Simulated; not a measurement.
**1T-PbClBr monolayer in a perpendicular field**

What dipole does a perpendicular field induce in the 1T-PbClBr monolayer, and does the gap follow? A positive field points along +c.

Calculated with an electronic-structure code; plane-wave DFT, PBE-D3(BJ), built-in PAW.

**1. Set-up**

The cell holds 3 atoms: 1 Br, 1 Pb and 1 Cl. Cell: a = 3.500 Å, b = 3.500 Å, c = 36.992 Å, α = 90.0°, β = 90.0°, γ = 120.0°. Vacuum lies along c.

**2. Relaxation**

The starting cell is a guess, so the in-plane lattice and the atoms are relaxed first, with the slab cut off from its images along the normal.

File input.yaml:

```yaml
crystal:
  lattice:
    - [3.499742, 0.0, 0.0]
    - [-1.749871, 3.0308654787, 0.0]
    - [0.0, 0.0, 36.9918058107]
  atoms:
    - { symbol: Br, position: [0.6666666667, 0.3333333333, 0.459561236] }
    - { symbol: Pb, position: [0.0, 0.0, 0.5040937073] }
    - { symbol: Cl, position: [0.3333333333, 0.6666666667, 0.540438764] }
  periodic: [true, true, false]
kpoints:
  mp_grid: { grid: [12, 12, 1] }
hamiltonian:
  xc: pbe
  dispersion: d3bj
scf:
  occupations: { method: fermi_dirac, width: 0.05 }
  convergence: { dr2_threshold: 1.0e-09 }
relax:
  f_tol: 0.004
  max_steps: 90
  cell: {}
output:
  write_potential: true
  write_density: true
  volumetric_format: npy
```

Run with:

```sh
> dft run input.yaml --threads 2 --pin off --max-ram 3072MiB --backend cpu --events-out ev --progress --plain --runs-dir out
```

Numbers of over 12 decimals in the logs are rounded to 6 here.

What it wrote:

```text
Warning: relax.cell: scf.convergence.dr2_threshold = 1e-9 eV is looser than the 1.77738787723e-10 eV advised for a relaxation that steers and ends on the stress (1e-10 eV for each atom of the cell: 3, times the square of relax.cell.stress_2d_tol = 0.05 N/m over 13.0 Å (the atoms' height at the walk's start and 5 Å past either face), 3.849e-2 GPa, over a crystal's default 0.05). What an SCF threshold leaves in a stress goes as its square root, and in the free energy as the threshold itself, and one threshold admits the most on a small cell: [figures from the program's tests cut] Set scf.convergence.dr2_threshold to 1.77738787723e-10 eV or tighter. [rest of the remark cut]
Engine: dft, aarch64-unknown-linux-gnu
Pseudopotentials: kind: paw
Pseudopotential: Br, paw, valence charge 7, recommended cutoff 420 eV (normal), Br.paw
Pseudopotential: Pb, paw, valence charge 14, recommended cutoff 420 eV (normal), Pb.paw
Pseudopotential: Cl, paw, valence charge 7, recommended cutoff 420 eV (normal), Cl.paw
Functional definition: PBE
  parameter kappa = 0.804
  parameter beta = 0.066725
  exchange = pbe_x(kappa = kappa, mu = beta*pi^2/3)
  correlation = pbe_c(beta = beta)
Crystal: 3 atoms, lattice volume = 392.381 Å³
Basis set: ecut = 420 eV, 7629 PW (Γ), exchange–correlation on 48×48×500 points (8 copies of the dense FFT grid, shifted against one another)
Bands: 18, of which v1, the nominal top of the filled ones, is band 14 counted from 1 (13 counted from 0)
Symmetry: 6 space group operations
Space group: P3m1 (ITA 156), of the structure as read, at distance tolerance 7.3e-5 Å
k-points: 19 of 144 (time reversal used)
Non-local potential: Br, projectors of the file, l = 0: 2, l = 1: 2, l = 2: 2
Non-local potential: Pb, projectors of the file, l = 0: 2, l = 1: 2, l = 2: 2, l = 3: 2
Non-local potential: Cl, projectors of the file, l = 0: 2, l = 1: 2, l = 2: 2
PAW form: soft (Blöchl's): semilocal exchange-correlation on the pseudo side does not see the compensation charge
PAW one-centre angular grid: Br, 110 points (default); XC on 64 Gauss nodes
PAW one-centre angular grid: Pb, 590 points (default); XC on 64 Gauss nodes
PAW one-centre angular grid: Cl, 110 points (default); XC on 64 Gauss nodes
Initial density: superposition of atomic densities (neutral atoms: chi_scale 0, normalization atom), corrected by the library's trained network
Initial wavefunctions: pseudopotential atomic-orbital guess
Functional: x = pbe(κ = 0.804, μ = 0.219515), c = pbe(β = 0.066725)
SCF iter   1: F=—  HF=-15768.155977 eV  |F-HF|=—  |Δ(HF+E_count)|=         —  Δρ=1.60e-3  dr2=1.94e-2  ethr=1.77e-3  ⟨swp⟩=19.4  Hψ=4283  notcnv=0
preconditioner: auto → Resta (q_TF=auto, 1.757 Å⁻¹)  ε∞=1.4  [insulator: Δε(μ)=2.136 eV  Ē_g=15.571 eV  σ=0.050 eV  W_gap=1.00  n_scr=20 (ndim 8)  ℏωp=9.9 eV  f_vac=0.809  D(μ)=0.00/eV (n_scr^D=0)  ε∞_Penn≈1.4  vacuum switching on, ρ_ref=1.8e-2 e/Å³]
SCF iter   2: F=—  HF=-15768.154964 eV  |F-HF|=—  |Δ(HF+E_count)|=   1.01e-3  Δρ=1.04e-3  dr2=2.12e-2  ethr=6.92e-5  ⟨swp⟩=4.7  Hψ=1217  notcnv=0
SCF iter   3: F=—  HF=-15768.154734 eV  |F-HF|=—  |Δ(HF+E_count)|=   2.30e-4  Δρ=8.62e-4  dr2=1.69e-2  ethr=6.92e-5  ⟨swp⟩=5.0  Hψ=844  notcnv=0
SCF iter   4: F=—  HF=-15768.153183 eV  |F-HF|=—  |Δ(HF+E_count)|=   1.55e-3  Δρ=3.34e-4  dr2=1.10e-3  ethr=6.04e-5  ⟨swp⟩=2.9  Hψ=504  notcnv=0
SCF iter   5: F=—  HF=-15768.153154 eV  |F-HF|=—  |Δ(HF+E_count)|=   2.85e-5  Δρ=9.70e-5  dr2=7.14e-5  ethr=3.92e-6  ⟨swp⟩=3.1  Hψ=759  notcnv=0
SCF iter   6: F=—  HF=-15768.153208 eV  |F-HF|=—  |Δ(HF+E_count)|=   5.41e-5  Δρ=2.87e-5  dr2=3.99e-6  ethr=2.55e-7  ⟨swp⟩=3.5  Hψ=856  notcnv=0
SCF iter   7: F=—  HF=-15768.153209 eV  |F-HF|=—  |Δ(HF+E_count)|=   1.11e-6  Δρ=1.84e-5  dr2=2.46e-6  ethr=1.42e-8  ⟨swp⟩=3.2  Hψ=824  notcnv=0
SCF iter   8: F=—  HF=-15768.153193 eV  |F-HF|=—  |Δ(HF+E_count)|=   1.69e-5  Δρ=8.58e-6  dr2=8.01e-7  ethr=8.78e-9  ⟨swp⟩=2.3  Hψ=636  notcnv=0
SCF iter   9: F=—  HF=-15768.153192 eV  |F-HF|=—  |Δ(HF+E_count)|=   1.60e-7  Δρ=1.88e-6  dr2=3.21e-8  ethr=2.86e-9  ⟨swp⟩=3.1  Hψ=674  notcnv=0
SCF iter  10: F=—  HF=-15768.153192 eV  |F-HF|=—  |Δ(HF+E_count)|=   7.14e-9  Δρ=3.73e-7  dr2=1.01e-9  ethr=1.14e-10  ⟨swp⟩=3.2  Hψ=811  notcnv=0
SCF iter  11: F=-15768.153192 eV  HF=-15768.153192 eV  |F-HF|=3.46e-11  |Δ(HF+E_count)|=  7.28e-11  Δρ=7.89e-8  dr2=4.48e-11  ethr=3.57e-12  ⟨swp⟩=12.7  Hψ=3086  notcnv=0
SCF 1 converged in 11 iterations: F = -15768.153192 eV  dr2 = 4.48e-11
  greatest PAW one-centre occupation: 0.985 electrons in one spin orbital (limit 2), on the Pb atom at site 1 (counted from 0), in its partial waves of l = 2
relax step   1: F+E_penalty+E_count = -15768.15319235 eV  Δ(F+E_penalty+E_count) = +0.000e0 eV  max|allowed force component| = 6.796e0 eV/Å  Δτ_max = 0.0000 Å  P = +32.634 N/m  Ω = 392.381 Å³  fix = [c, alpha, beta]  reactions: c +0.000 N/m  (11 SCF iters, accepted)
Crystal: 3 atoms, lattice volume = 402.806 Å³
Basis set: ecut = 420 eV, 7749 PW (Γ), exchange–correlation on 48×48×500 points (8 copies of the dense FFT grid, shifted against one another)
Initial density: handed on by an earlier stage of this run
Initial wavefunctions: those handed on with the density
iter 1 solved again at ethr=5.34e-4 eV; its pass at ethr=3.10e-3 eV (dr2=1.49e-1 eV) is discarded
SCF iter   1: F=—  HF=-15770.492666 eV  |F-HF|=—  |Δ(HF+E_count)|=         —  Δρ=3.23e-3  dr2=1.47e-1  ethr=5.34e-4  ⟨swp⟩=1.9  Hψ=3169  notcnv=0
preconditioner: auto → Resta (q_TF=auto, 1.749 Å⁻¹)  ε∞=1.4  [insulator: Δε(μ)=2.649 eV  Ē_g=14.901 eV  σ=0.050 eV  W_gap=1.00  n_scr=20 (ndim 8)  ℏωp=9.8 eV  f_vac=0.802  D(μ)=0.00/eV (n_scr^D=0)  ε∞_Penn≈1.4  vacuum switching on, ρ_ref=1.6e-2 e/Å³]
SCF iter   2: F=—  HF=-15770.465943 eV  |F-HF|=—  |Δ(HF+E_count)|=   2.67e-2  Δρ=1.63e-3  dr2=4.96e-2  ethr=5.26e-4  ⟨swp⟩=4.5  Hψ=730  notcnv=0
SCF iter   3: F=—  HF=-15770.459861 eV  |F-HF|=—  |Δ(HF+E_count)|=   6.08e-3  Δρ=9.91e-4  dr2=1.92e-2  ethr=1.77e-4  ⟨swp⟩=4.3  Hψ=788  notcnv=0
SCF iter   4: F=—  HF=-15770.457747 eV  |F-HF|=—  |Δ(HF+E_count)|=   2.11e-3  Δρ=5.94e-4  dr2=9.47e-4  ethr=6.86e-5  ⟨swp⟩=2.6  Hψ=529  notcnv=0
SCF iter   5: F=—  HF=-15770.457984 eV  |F-HF|=—  |Δ(HF+E_count)|=   2.36e-4  Δρ=1.98e-4  dr2=1.57e-4  ethr=3.38e-6  ⟨swp⟩=3.2  Hψ=722  notcnv=0
SCF iter   6: F=—  HF=-15770.458010 eV  |F-HF|=—  |Δ(HF+E_count)|=   2.67e-5  Δρ=5.39e-5  dr2=7.47e-6  ethr=5.59e-7  ⟨swp⟩=2.9  Hψ=662  notcnv=0
SCF iter   7: F=—  HF=-15770.458012 eV  |F-HF|=—  |Δ(HF+E_count)|=   1.34e-6  Δρ=1.07e-5  dr2=3.67e-7  ethr=2.67e-8  ⟨swp⟩=3.5  Hψ=783  notcnv=0
[...]
relax step   5: F+E_penalty+E_count = -15772.54404317 eV  Δ(F+E_penalty+E_count) = -1.933e-1 eV  max|allowed force component| = 2.458e-2 eV/Å  Δτ_max = 0.0452 Å  P = +1.658 N/m  Ω = 523.843 Å³  energy of the carried Pulay correction = -2.915e-3 eV  fix = [c, alpha, beta]  reactions: c +0.000 N/m  (9 SCF iters, accepted)
relax step   6: F+E_penalty+E_count = -15772.60683579 eV  Δ(F+E_penalty+E_count) = -6.279e-2 eV  max|allowed force component| = 1.160e-1 eV/Å  Δτ_max = 0.0781 Å  P = -0.209 N/m  Ω = 569.260 Å³  energy of the carried Pulay correction = -3.740e-3 eV  fix = [c, alpha, beta]  reactions: c -0.000 N/m  (9 SCF iters, accepted)
relax step   7: F+E_penalty+E_count = -15772.60853663 eV  Δ(F+E_penalty+E_count) = -1.701e-3 eV  max|allowed force component| = 6.978e-2 eV/Å  Δτ_max = 0.0118 Å  P = -0.117 N/m  Ω = 569.774 Å³  energy of the carried Pulay correction = -3.749e-3 eV  fix = [c, alpha, beta]  reactions: c -0.000 N/m  (7 SCF iters, accepted)
relax step   8: F+E_penalty+E_count = -15772.60940263 eV  Δ(F+E_penalty+E_count) = -8.660e-4 eV  max|allowed force component| = 5.046e-3 eV/Å  Δτ_max = 0.0171 Å  P = +0.003 N/m  Ω = 570.701 Å³  energy of the carried Pulay correction = -3.765e-3 eV  fix = [c, alpha, beta]  reactions: c +0.000 N/m  (8 SCF iters, accepted)
relax step   9: F+E_penalty+E_count = -15772.60940317 eV  Δ(F+E_penalty+E_count) = -5.438e-7 eV  max|allowed force component| = 4.015e-4 eV/Å  Δτ_max = 0.0004 Å  P = -0.000 N/m  Ω = 570.773 Å³  energy of the carried Pulay correction = -3.766e-3 eV  fix = [c, alpha, beta]  reactions: c -0.000 N/m  (5 SCF iters, accepted)
relax step  10: F+E_penalty+E_count = -15772.65819600 eV  Δ(F+E_penalty+E_count) = -4.879e-2 eV  max|allowed force component| = 6.789e-4 eV/Å  Δτ_max = 0.0000 Å  P = +0.742 N/m  Ω = 570.773 Å³  fix = [c, alpha, beta]  reactions: c +0.000 N/m  stress off target by 7.42e-1 N/m on what of the cell is left free  SCF on the basis re-selected at this cell (its energy is not comparable with the rows above)  (8 SCF iters)
relax step  11: F+E_penalty+E_count = -15772.67730938 eV  Δ(F+E_penalty+E_count) = -1.911e-2 eV  max|allowed force component| = 1.195e-2 eV/Å  Δτ_max = 0.0483 Å  P = +0.289 N/m  Ω = 592.916 Å³  energy of the carried Pulay correction = -2.901e-4 eV  fix = [c, alpha, beta]  reactions: c +0.000 N/m  (8 SCF iters, accepted)
relax step  12: F+E_penalty+E_count = -15772.68148386 eV  Δ(F+E_penalty+E_count) = -4.174e-3 eV  max|allowed force component| = 3.706e-3 eV/Å  Δτ_max = 0.0382 Å  P = +0.009 N/m  Ω = 609.158 Å³  energy of the carried Pulay correction = -5.099e-4 eV  fix = [c, alpha, beta]  reactions: c +0.000 N/m  (8 SCF iters, accepted)
iter 1 solved again at ethr=1.47e-6 eV; its pass at ethr=3.10e-3 eV (dr2=4.11e-4 eV) is discarded
SCF iter   1: F=—  HF=-15772.681799 eV  |F-HF|=—  |Δ(HF+E_count)|=         —  Δρ=2.80e-5  dr2=9.05e-7  ethr=1.47e-6  ⟨swp⟩=4.6  Hψ=4223  notcnv=0
eigensolver tolerance schedule: the retry pair's looser diagonalisation over-reported the residual by 452.64 of it (diagonalisation noise at 0.27 of the residual, at the tolerance the schedule requests for it); recorded, not acted on — ethr = c·dr2/N_el stays at c = 1.0e-1
preconditioner: auto → Resta (q_TF=auto, 1.633 Å⁻¹)  ε∞=1.3  [insulator: Δε(μ)=2.984 eV  Ē_g=13.843 eV  σ=0.050 eV  W_gap=1.00  n_scr=18 (ndim 8)  ℏωp=8.0 eV  f_vac=0.812  D(μ)=0.00/eV (n_scr^D=0)  ε∞_Penn≈1.3  vacuum switching on, ρ_ref=1.4e-2 e/Å³]
SCF iter   2: F=—  HF=-15772.681910 eV  |F-HF|=—  |Δ(HF+E_count)|=   1.11e-4  Δρ=1.28e-5  dr2=1.55e-7  ethr=3.23e-9  ⟨swp⟩=3.9  Hψ=1001  notcnv=0
SCF iter   3: F=—  HF=-15772.681940 eV  |F-HF|=—  |Δ(HF+E_count)|=   2.99e-5  Δρ=3.30e-6  dr2=4.85e-8  ethr=5.54e-10  ⟨swp⟩=2.5  Hψ=600  notcnv=0
SCF iter   4: F=—  HF=-15772.681944 eV  |F-HF|=—  |Δ(HF+E_count)|=   3.44e-6  Δρ=1.34e-6  dr2=4.49e-8  ethr=1.73e-10  ⟨swp⟩=3.5  Hψ=693  notcnv=0
SCF iter   5: F=-15772.681945 eV  HF=-15772.681944 eV  |F-HF|=2.12e-7  |Δ(HF+E_count)|=   6.17e-7  Δρ=4.64e-7  dr2=7.97e-10  ethr=3.57e-12  ⟨swp⟩=15.6  Hψ=3394  notcnv=0
SCF 13 converged in 5 iterations: F = -15772.681945 eV  dr2 = 7.97e-10
relax step  13: F+E_penalty+E_count = -15772.68194451 eV  Δ(F+E_penalty+E_count) = -4.607e-4 eV  max|allowed force component| = 3.748e-3 eV/Å  Δτ_max = 0.0000 Å  P = +0.008 N/m  Ω = 609.158 Å³  fix = [c, alpha, beta]  reactions: c +0.000 N/m  stress off target by 7.58e-3 N/m on what of the cell is left free  SCF on the basis re-selected at this cell (its energy is not comparable with the rows above)  (5 SCF iters)
basis re-selected at this cell: Δ(F+E_penalty+E_count) = -4.607e-4 eV, ΔP = -0.002 N/m vs the last step (what re-selecting the basis moved, of the pressure what is left beyond the Pulay correction that the steps carried, after the strain that the cell walked since its last selection, with what the two solves' SCF thresholds leave and, on support functions, any second-order correction that the steps lacked; it is no m [...]
WARN: The output density's exchange-correlation potential varies sharply where the density is thin. Do not read a vacuum level from v_tot or v_xc, or from such a field of the output density. On a cell that repeats whose density bears no net charge and no dipole along the vacuum's axis use v_es (v_loc + v_h of the components); under efield.dipole_correction with no amplitude use v_es + v_field, which holds any externa [...]
SCF converged after 5 iterations
Free energy (F): -15772.681945 eV
Harris-Foulkes:  -15772.681944 eV  (|F-HF|=2.12e-7)
Internal energy: -15772.681945 eV  (E = F + TS)
E sigma→0 (E₀):  -15772.681945 eV
Fermi energy:    -5.604646 eV
--- Per-component energies (eV) ---
  E_band       = -438.102744
  E_kinetic    = 579.307843
  E_local      = -35324.277720  (includes V_loc(G=0)·N_el)
  E_nonlocal   = 448.699418
  E_hartree    = 17276.308714
  E_xc         = -592.278050
  E_vxc        = -357.439725  (∫ρ·V_xc dr)
  E_paw        = -13307.930707  (= ΣΔE_a)
  E_vpaw       = -337.008908  (= ΣTr[D̂ρ^β])
  E_aug_tail   = 0.000136  (compensation charges beyond the density's cutoff)
  E_ewald      = 15147.966415
  E_disp       = -0.477994  (pairwise vdW)
  E_smearing   = -0.000000  (= −TS)
  E_closure    = -0.000000  (closes the sum)
  Σ components = -15772.681945   (vs F -15772.681945, Δ=0.00e0)
--- Forces (eV/Å), atoms counted from 1 ---
  atom   1  Br     0.00000000     0.00000000     0.00256593
  atom   2  Pb     0.00000000     0.00000000     0.00118113
  atom   3  Cl    -0.00000000    -0.00000000    -0.00374844
  max |Σ_I F_I| component: 1.38e-6 eV/Å
--- 2D stress c σ (N/m, compression-positive) ---
        0.007578       0.000000       0.000000
        0.000000       0.007578      -0.000000
        0.000000      -0.000000       0.000000
  P = ½ c Tr σ = 0.0076 N/m
--- Band table (eV; the first three rows and the last of 19) ---
  k-point 0: bands = [... 10 lower, -8.2885, -7.9451, -7.9451, -7.5987, -4.1849, -2.5156, -2.5156, -0.6128]
  k-point 1: bands = [... 10 lower, -8.2833, -8.0991, -7.9547, -7.4752, -4.0048, -2.6476, -2.4578, -0.4684]
  k-point 2: bands = [... 10 lower, -8.4380, -8.2081, -7.9811, -7.3242, -3.6369, -2.7742, -2.3121, -0.2123]
  k-point 18: bands = [... 10 lower, -9.3051, -8.2501, -8.1267, -7.1691, -2.4273, -2.3090, -1.9070, 1.3129]
--- Relaxed structure (11 steps of the walk, 11 accepted, 2 SCFs on fresh bases) ---
  F+E_penalty+E_count = -15772.68194451 eV   max|allowed force component| = 3.748e-3 eV/Å   (the final SCF, on the basis selected at the relaxed cell)
  cell:  # Å, volume = 609.1576 Å³
    - [4.360605, 0, 0]
    - [-2.180302, 3.776395, 0]
    - [0, 0, 36.9918058107]
  atoms:
    - { symbol: Br, position: [0.666667, 0.333333, 0.456706] }
    - { symbol: Pb, position: [0, 0, 0.503533] }
    - { symbol: Cl, position: [0.333333, 0.666667, 0.543855] }
```

It took 3.4 min on 2 threads of Arm Neoverse N1, shared host; peak memory 0.74 GiB.

Relaxation path:

| step | energy less that of the first step (eV) | largest force component (eV/Å) | volume (Å³) |
| --- | --- | --- | --- |
| 1 | 0.0000 | 6.7960 | 392.38 |
| 2 | -2.3048 | 3.9932 | 402.81 |
| 3 | -3.7799 | 1.0628 | 439.14 |
| 4 | -4.1976 | 0.2908 | 480.54 |
| 5 | -4.3909 | 0.0246 | 523.84 |
| 6 | -4.4536 | 0.1160 | 569.26 |
| 7 | -4.4553 | 0.0698 | 569.77 |
| 8 | -4.4562 | 0.0050 | 570.70 |
| 9 | -4.4562 | 0.0004 | 570.77 |
| 10* | -4.5050 | 0.0007 | 570.77 |
| 11 | -4.5241 | 0.0120 | 592.92 |
| 12 | -4.5283 | 0.0037 | 609.16 |
| 13* | -4.5288 | 0.0037 | 609.16 |

Relaxation steps marked * repeat the geometry before them on a plane-wave basis chosen anew for their cell, so energy and pressure can jump there.

Forces are held to the 6 operations that the run works with; a distortion that breaks them can't arise in this run.

| cell as run | before | after | change |
| --- | --- | --- | --- |
| a (Å) | 3.500 | 4.361 | +24.6 % |
| b (Å) | 3.500 | 4.361 | +24.6 % |

The atoms that moved most (Å, along periodic axes as changes of fractional coordinates times the final cell, across vacuum about the mean position):

| atom | dx | dy | dz | length |
| --- | --- | --- | --- | --- |
| Cl3 | 0.000 | 0.000 | 0.126 | 0.126 |
| Br1 | 0.000 | 0.000 | -0.106 | 0.106 |
| Pb2 | 0.000 | 0.000 | -0.021 | 0.021 |

Final coordinates:

```
Br Pb Cl
1.0
     4.36060    0.00000    0.00000
    -2.18030    3.77639    0.00000
     0.00000    0.00000   36.99181
Br Pb Cl
1 1 1
Cartesian
  2.1803 1.2588 16.8944
  0.0000 0.0000 18.6266
  0.0000 2.5176 20.1182
```

This step gave:

```
gap on the k-mesh : 2.984 eV
```

The lattice constant a goes from 3.500 to 4.361 Å.

(Part 1 of 2 ends here.)

[Logs are printed without paths, hosts, clocks, repeated set-up lines and the standing remarks that a program may print on its own settings, such as how far it seeks lower states.]

[Hosts, paths, dates, database ids (printed as entryN), source tags and the programs' standing remarks are cut or masked in the printed files.]

[Maps of the electrostatic potential energy from the program leave out the sawtooth potential of an applied field or a dipole correction, so their vacuum need not be flat; planar profiles and work functions include it.]
